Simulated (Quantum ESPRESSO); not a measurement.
# 2H-MoSe2, 1 layer, stepped through biaxial strain, part 4 of 7

What law, if any, do the results for 2H-MoSe2, 1 layer follow against biaxial strain?

Quantum ESPRESSO 7.5; plane-wave DFT, PBE, GBRV ultrasoft pseudopotentials.

So far. Step 3 (Relaxing the ions, -4 %): The relaxation lowers the energy by 14 meV an atom. Step 6 (Band structure, -4 %): Along this path the valence top lies at K and the conduction bottom between K and Γ.

## (7) Ground state, -4 %

Level of this step: plane-wave DFT, PBE, PseudoDojo fully relativistic norm-conserving pseudopotentials (Quantum ESPRESSO 7.5).

Contents of m0.soc.in:

```
&control
  prefix = 'm0.soc'
  outdir = './out'
  pseudo_dir = './pseudo'
  calculation = 'scf'
  tprnfor = .true.
/
&system
  ibrav = 0
  nat = 3
  ntyp = 2
  ecutwfc = 78
  ecutrho = 312
  occupations = 'smearing'
  smearing = 'fd'
  degauss = 0.002
  noncolin = .true.
  lspinorb = .true.
  nbnd = 52
/
&electrons
  conv_thr = 1e-07
  mixing_beta = 0.4
  electron_maxstep = 120
  mixing_mode = 'plain'
/
ATOMIC_SPECIES
  Se  78.9710  Se.dojo-fr-pbe-0.4-standard.upf
  Mo  95.9500  Mo.dojo-fr-pbe-0.4-standard.upf
CELL_PARAMETERS angstrom
  3.18560168544000 0.00000000000000 0.00000000000000
  -1.59280084224000 2.75881198560000 0.00000000000000
  0.00000000000000 0.00000000000000 18.53106367400000
ATOMIC_POSITIONS crystal
  Se  0.333333333300 0.666666666700 0.407298071600
  Mo  0.000000000000 0.000000000000 0.500000000000
  Se  0.333333333300 0.666666666700 0.592701928400
K_POINTS automatic
  6 6 1 0 0 0
```

Started as:

```bash
OMP_NUM_THREADS=1 mpirun -n 4 pw.x -nk 2 -in m0.soc.in > m0.soc.out
```

Log:

```text
[banner, memory and clock lines left out]
Program PWSCF v.7.5 starts
[citation notice left out]

[...]
Message from routine setup:
[...]
bravais-lattice index     =            0
     lattice parameter (alat)  =       6.0199  a.u.
     unit-cell volume          =    1099.0325 (a.u.)^3
     number of atoms/cell      =            3
     number of atomic types    =            2
     number of electrons       =        46.00
     number of Kohn-Sham states=           52
     kinetic-energy cutoff     =      78.0000  Ry
     charge density cutoff     =     312.0000  Ry
     scf convergence threshold =      1.0E-07
     mixing beta               =       0.4000
     number of iterations used =            8  plain     mixing
     Exchange-correlation= PBE
                           (   1   4   3   4   0   0   0)
     Non magnetic calculation with spin-orbit

[...]
PseudoPot. # 1 for Se read from file:
     ./pseudo/Se.dojo-fr-pbe-0.4-standard.upf
     Pseudo is Norm-conserving + core correction, Zval = 16.0
     Generated using ONCVPSP code by D. R. Hamann
     Using radial grid of 1214 points, 10 beta functions with:
                l(1) =   0
                l(2) =   0
                l(3) =   1
                l(4) =   1
                l(5) =   1
                l(6) =   1
                l(7) =   2
                l(8) =   2
                l(9) =   2
               l(10) =   2

     PseudoPot. # 2 for Mo read from file:
     ./pseudo/Mo.dojo-fr-pbe-0.4-standard.upf
     Pseudo is Norm-conserving + core correction, Zval = 14.0
     Generated using ONCVPSP code by D. R. Hamann
     Using radial grid of 1640 points, 10 beta functions with:
                l(1) =   0
                l(2) =   0
                l(3) =   1
                l(4) =   1
                l(5) =   1
                l(6) =   1
                l(7) =   2
                l(8) =   2
                l(9) =   2
               l(10) =   2

     atomic species   valence    mass     pseudopotential
     Se               16.00    78.97100     Se( 1.00)
     Mo               14.00    95.95000     Mo( 1.00)

     12 Sym. Ops. (no inversion) found

[...]
number of k points=     7  Fermi-Dirac smearing, width (Ry)=  0.0020
[...]
Dense  grid:   102173 G-vectors     FFT dimensions: (  36,  36, 200)

     Initial potential from superposition of free atoms

     starting charge      45.9984, renormalised to      46.0000

     negative rho (up, down):  2.415E-05 0.000E+00
     Starting wfcs are   56 randomized atomic wfcs

     per-process dynamical memory:   112.9 Mb

     Self-consistent Calculation

     iteration #  1     ecut=    78.00 Ry     beta= 0.40
     Davidson diagonalization with overlap
     ethr =  1.00E-02,  avg # of iterations =  2.1

     Threshold (ethr) on eigenvalues was too large:
     Diagonalizing with lowered threshold

     Davidson diagonalization with overlap
     ethr =  4.96E-04,  avg # of iterations =  2.4

     negative rho (up, down):  8.677E-06 0.000E+00

     total energy              =    -625.47910031 Ry
     estimated scf accuracy    <       0.24412825 Ry

     iteration #  2     ecut=    78.00 Ry     beta= 0.40
[...]
negative rho (up, down):  6.548E-06 0.000E+00

[...]
total energy              =    -625.47834715 Ry
     estimated scf accuracy    <       0.40816539 Ry

     iteration #  3     ecut=    78.00 Ry     beta= 0.40
[...]
negative rho (up, down):  2.159E-06 0.000E+00

[...]
total energy              =    -625.53928501 Ry
     estimated scf accuracy    <       0.02297549 Ry

     iteration #  4     ecut=    78.00 Ry     beta= 0.40
[...]
negative rho (up, down):  1.370E-07 0.000E+00

[...]
total energy              =    -625.54039407 Ry
     estimated scf accuracy    <       0.00298774 Ry

     iteration #  5     ecut=    78.00 Ry     beta= 0.40
[...]
total energy              =    -625.54086762 Ry
     estimated scf accuracy    <       0.00061219 Ry

     iteration #  6     ecut=    78.00 Ry     beta= 0.40
[...]
total energy              =    -625.54099116 Ry
     estimated scf accuracy    <       0.00009975 Ry

     iteration #  7     ecut=    78.00 Ry     beta= 0.40
[...]
total energy              =    -625.54100462 Ry
     estimated scf accuracy    <       0.00000133 Ry

     iteration #  8     ecut=    78.00 Ry     beta= 0.40
[...]
total energy              =    -625.54100573 Ry
     estimated scf accuracy    <       0.00000070 Ry

     iteration #  9     ecut=    78.00 Ry     beta= 0.40
[...]
End of self-consistent calculation

          k = 0.0000 0.0000 0.0000 ( 12861 PWs)   bands (ev):

   -59.2869 -59.2869 -46.5915 -46.5915 -46.5913 -46.5913 -46.5454 -46.5454
   -46.5454 -46.5454 -45.7074 -45.7074 -45.7072 -45.7072 -45.6683 -45.6683
   -45.6676 -45.6676 -45.6482 -45.6482 -45.6477 -45.6477 -35.0368 -35.0368
   -32.6368 -32.6368 -32.4182 -32.4182 -13.1473 -13.1473 -12.2017 -12.2017
    -4.2723  -4.2723  -0.9337  -0.9337  -0.4613  -0.4613  -0.4124  -0.4124
     0.4463   0.4463   0.6950   0.6950   0.7569   0.7569   4.4842   4.4842
     4.6663   4.6663   4.7712   4.7712

          k = 0.0000 0.1925 0.0000 ( 12823 PWs)   bands (ev):

   -59.2778 -59.2778 -46.5908 -46.5908 -46.5908 -46.5908 -46.5455 -46.5455
   -46.5451 -46.5451 -45.7065 -45.7065 -45.7063 -45.7063 -45.6684 -45.6684
   -45.6680 -45.6680 -45.6481 -45.6481 -45.6472 -45.6472 -35.0599 -35.0599
   -32.6494 -32.6494 -32.4760 -32.4760 -12.7228 -12.7228 -11.9481 -11.9481
    -3.7777  -3.7777  -1.5533  -1.5533  -1.3882  -1.3882  -0.0453  -0.0453
    -0.0074  -0.0074   0.3741   0.3741   0.6705   0.6705   3.4388   3.4388
     3.9434   3.9434   4.2552   4.2552

[...]
the Fermi energy is     2.1360 ev

!    total energy              =    -625.54100583 Ry
     estimated scf accuracy    <       0.00000003 Ry
     smearing contrib. (-TS)   =      -0.00000000 Ry
     internal energy E=F+TS    =    -625.54100583 Ry

     The total energy is F=E-TS. E is the sum of the following terms:
     one-electron contribution =   -2806.04934483 Ry
     hartree contribution      =    1399.86324339 Ry
     xc contribution           =    -117.59488898 Ry
     ewald contribution        =     898.23998459 Ry

     convergence has been achieved in   9 iterations

     Forces acting on atoms (cartesian axes, Ry/au):

     atom    1 type  1   force =     0.00000000    0.00000000   -0.00202579
     atom    2 type  2   force =     0.00000000    0.00000000    0.00000000
     atom    3 type  1   force =     0.00000000    0.00000000    0.00202579

     Total force =     0.002865     Total SCF correction =     0.000593
     SCF correction compared to forces is large: reduce conv_thr to get better values

[...]
```

Elapsed: 56 s, on 4 MPI ranks of Arm Neoverse V1, shared host; peak memory 0.83 GiB.

Numbers from this step:

```
free energy                          : -8510.9190 eV
Fermi energy                         : 2.136 eV
valence top, on the run's zero       : 1.537 eV
conduction bottom, on the run's zero : 2.848 eV
gap by band count                    : 1.311 eV
```

## (8) Band structure, -4 %

Contents of m0.soc.bands.in:

```
&control
  prefix = 'm0.soc.bands'
  outdir = './out'
  pseudo_dir = './pseudo'
  calculation = 'bands'
/
&system
  ibrav = 0
  nat = 3
  ntyp = 2
  ecutwfc = 78
  ecutrho = 312
  occupations = 'smearing'
  smearing = 'fd'
  degauss = 0.002
  noncolin = .true.
  lspinorb = .true.
  nbnd = 52
/
&electrons
  conv_thr = 1e-07
  mixing_beta = 0.4
  electron_maxstep = 120
  mixing_mode = 'plain'
/
ATOMIC_SPECIES
  Se  78.9710  Se.dojo-fr-pbe-0.4-standard.upf
  Mo  95.9500  Mo.dojo-fr-pbe-0.4-standard.upf
CELL_PARAMETERS angstrom
  3.18560168544000 0.00000000000000 0.00000000000000
  -1.59280084224000 2.75881198560000 0.00000000000000
  0.00000000000000 0.00000000000000 18.53106367400000
ATOMIC_POSITIONS crystal
  Se  0.333333333300 0.666666666700 0.407298071600
  Mo  0.000000000000 0.000000000000 0.500000000000
  Se  0.333333333300 0.666666666700 0.592701928400
K_POINTS crystal_b
4
  0.0000000000 0.0000000000 0.0000000000 10
  0.5000000000 0.0000000000 0.0000000000 10
  0.3333333333 0.3333333333 0.0000000000 10
  0.0000000000 0.0000000000 0.0000000000 1
```

Started as:

```bash
cp -r out/m0.soc.save out/m0.soc.bands.save
cp out/m0.soc.xml out/m0.soc.bands.xml
OMP_NUM_THREADS=1 mpirun -n 4 pw.x -nk 4 -in m0.soc.bands.in > m0.soc.bands.out
```

Log:

```text
[banner, memory and clock lines left out]
Program PWSCF v.7.5 starts
[citation notice left out]

[...]
Message from routine setup:
[...]
bravais-lattice index     =            0
     lattice parameter (alat)  =       6.0199  a.u.
     unit-cell volume          =    1099.0325 (a.u.)^3
     number of atoms/cell      =            3
     number of atomic types    =            2
     number of electrons       =        46.00
     number of Kohn-Sham states=           52
     kinetic-energy cutoff     =      78.0000  Ry
     charge density cutoff     =     312.0000  Ry
     Exchange-correlation= PBE
                           (   1   4   3   4   0   0   0)
     Non magnetic calculation with spin-orbit

[...]
PseudoPot. # 1 for Se read from file:
     ./pseudo/Se.dojo-fr-pbe-0.4-standard.upf
     Pseudo is Norm-conserving + core correction, Zval = 16.0
     Generated using ONCVPSP code by D. R. Hamann
     Using radial grid of 1214 points, 10 beta functions with:
                l(1) =   0
                l(2) =   0
                l(3) =   1
                l(4) =   1
                l(5) =   1
                l(6) =   1
                l(7) =   2
                l(8) =   2
                l(9) =   2
               l(10) =   2

     PseudoPot. # 2 for Mo read from file:
     ./pseudo/Mo.dojo-fr-pbe-0.4-standard.upf
     Pseudo is Norm-conserving + core correction, Zval = 14.0
     Generated using ONCVPSP code by D. R. Hamann
     Using radial grid of 1640 points, 10 beta functions with:
                l(1) =   0
                l(2) =   0
                l(3) =   1
                l(4) =   1
                l(5) =   1
                l(6) =   1
                l(7) =   2
                l(8) =   2
                l(9) =   2
               l(10) =   2

     atomic species   valence    mass     pseudopotential
     Se               16.00    78.97100     Se( 1.00)
     Mo               14.00    95.95000     Mo( 1.00)

     12 Sym. Ops. (no inversion) found

[...]
number of k points=    31  Fermi-Dirac smearing, width (Ry)=  0.0020
[...]
Dense  grid:   102173 G-vectors     FFT dimensions: (  36,  36, 200)

     The potential is recalculated from file :
     ./out/m0.soc.bands.save/charge-density

     Starting wfcs are   56 randomized atomic wfcs

     Band Structure Calculation
     Davidson diagonalization with overlap

     ethr =  2.17E-10,  avg # of iterations = 34.6

     End of band structure calculation

          k = 0.0000 0.0000 0.0000 ( 12861 PWs)   bands (ev):

   -59.2906 -59.2906 -46.5914 -46.5914 -46.5912 -46.5912 -46.5453 -46.5453
   -46.5452 -46.5452 -45.7072 -45.7072 -45.7070 -45.7070 -45.6682 -45.6682
   -45.6675 -45.6675 -45.6481 -45.6481 -45.6475 -45.6475 -35.0403 -35.0403
   -32.6402 -32.6402 -32.4218 -32.4218 -13.1480 -13.1480 -12.2021 -12.2021
    -4.2736  -4.2736  -0.9343  -0.9343  -0.4638  -0.4638  -0.4146  -0.4146
     0.4443   0.4443   0.6929   0.6929   0.7551   0.7551   4.4830   4.4830
     4.6653   4.6653   4.7701   4.7701

          k = 0.0500 0.0289 0.0000 ( 12871 PWs)   bands (ev):

   -59.2897 -59.2897 -46.5913 -46.5913 -46.5911 -46.5911 -46.5453 -46.5453
   -46.5452 -46.5452 -45.7071 -45.7071 -45.7069 -45.7069 -45.6682 -45.6682
   -45.6675 -45.6675 -45.6481 -45.6481 -45.6475 -45.6475 -35.0425 -35.0425
   -32.6412 -32.6412 -32.4278 -32.4278 -13.1083 -13.1083 -12.1785 -12.1785
    -4.2244  -4.2244  -0.9999  -0.9999  -0.5444  -0.5444  -0.3987  -0.3987
     0.4212   0.4212   0.6611   0.6611   0.7552   0.7552   4.4187   4.4187
     4.5089   4.5089   4.7399   4.7399

[...]
```

Run time: 2.4 min. Hardware: 4 MPI ranks; peak memory 0.89 GiB.

This step gave:

```
valence top, on the run's zero       : 1.535 eV
conduction bottom, on the run's zero : 2.846 eV
```

Band numbers count within the set of bands kept for display. Electronic bands along the path, in eV, zero at the highest filled level of the SCF mesh; v1 is the highest filled band, c1 the lowest empty one:

```tsv
point	v4	v3	v2	v1	c1	c2	c3	c4
Γ	-0.84	-0.84	-0.78	-0.78	2.95	2.95	3.13	3.13
halfway	-1.18	-1.18	-1.07	-1.07	1.56	1.56	2.33	2.33
M	-0.93	-0.93	-0.41	-0.41	2.19	2.19	2.42	2.42
halfway	-2.26	-2.26	-0.38	-0.23	2.04	2.05	2.72	2.79
K	-2.53	-2.50	-0.18	0.00	1.78	1.80	2.19	2.21
halfway	-1.30	-1.12	-0.82	-0.71	1.31	1.31	2.27	2.28
Γ	-0.84	-0.84	-0.78	-0.78	2.95	2.95	3.13	3.13
```

Along this path the valence top lies at K and the conduction bottom between K and Γ.

[end of part 4 of 7]

[Logs are printed without paths, hosts, clocks, repeated set-up lines and the standing remarks that a program may print on its own settings, such as how far it seeks lower states.]

[Hosts, paths, dates, database ids (printed as entryN), source tags and the programs' standing remarks are cut or masked in the printed files.]

[Maps of the electrostatic potential energy from the unnamed code leave out the sawtooth potential of an applied field or a dipole correction, so their vacuum need not be flat; planar profiles and work functions include it.]
